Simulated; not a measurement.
Computed results, one entry a study.

```json
{"subject": "PrMg2Ge2, from a guessed structure to a relaxed one", "lattice_ang": [[-2.1641, 2.1641, 5.9484], [2.1641, -2.1641, 5.9484], [2.1641, 2.1641, -5.9484]], "atoms": [["Pr", 1.0, 1.0, 1.0], ["Ge", 0.3926, 0.3926, 0.0], ["Ge", 0.6074, 0.6074, 0.0], ["Mg", 0.75, 0.25, 0.5], ["Mg", 0.25, 0.75, 0.5]], "method": "DFT, PBE, plane-wave PAW, default files, scalar-relativistic, ferromagnetic start, cell and ions relaxed at zero pressure (and 1 further level or step)", "program": "unnamed code", "settings_of_one_run": "cutoff 420 eV, 8×8×8 k-mesh, Fermi-Dirac occupations, smearing width 0.05 eV, collinear spin, starting moments 2 0 0 0 0 μB", "cost": "2 runs, 67 s in all on 4 threads of Intel Xeon Platinum 8488C (Sapphire Rapids), shared host (the runs of this entry)", "notes": "In doubt: a part-filled 4f shell, where there is one, can sit in one of many states, so energies may not be the lowest and differences between runs may mislead; derivatives with an open 4f shell can jump between states, which bears on forces and vibrations. The run is spin-polarised, with a total moment of 2.38 μB a cell (absolute 2.51). The program’s warnings: given moment on shells. The f shell may be open and has no Hubbard U, so its place in energy and the volume are uncertain. Bands cross the Fermi level, so it is a metal or semimetal at this level. Spin-orbit coupling is left out, which can matter for elements this heavy.", "results": {"space_group_relaxed": "I4/mmm", "conventional_cell": "a = 4.328, b = 4.328, c = 11.897 Å; α = 90.0°, β = 90.0°, γ = 90.0°", "volume_per_atom": "22.29 Å³ (guess 22.59)", "total_moment": "2.38 μB in the cell of 5 atoms"}}
```

[Logs are printed without paths, hosts, clocks, repeated set-up lines and the standing remarks that a program may print on its own settings, such as how far it seeks lower states.]

[Hosts, paths, dates, database ids (printed as entryN), source tags and the programs' standing remarks are cut or masked in the printed files.]
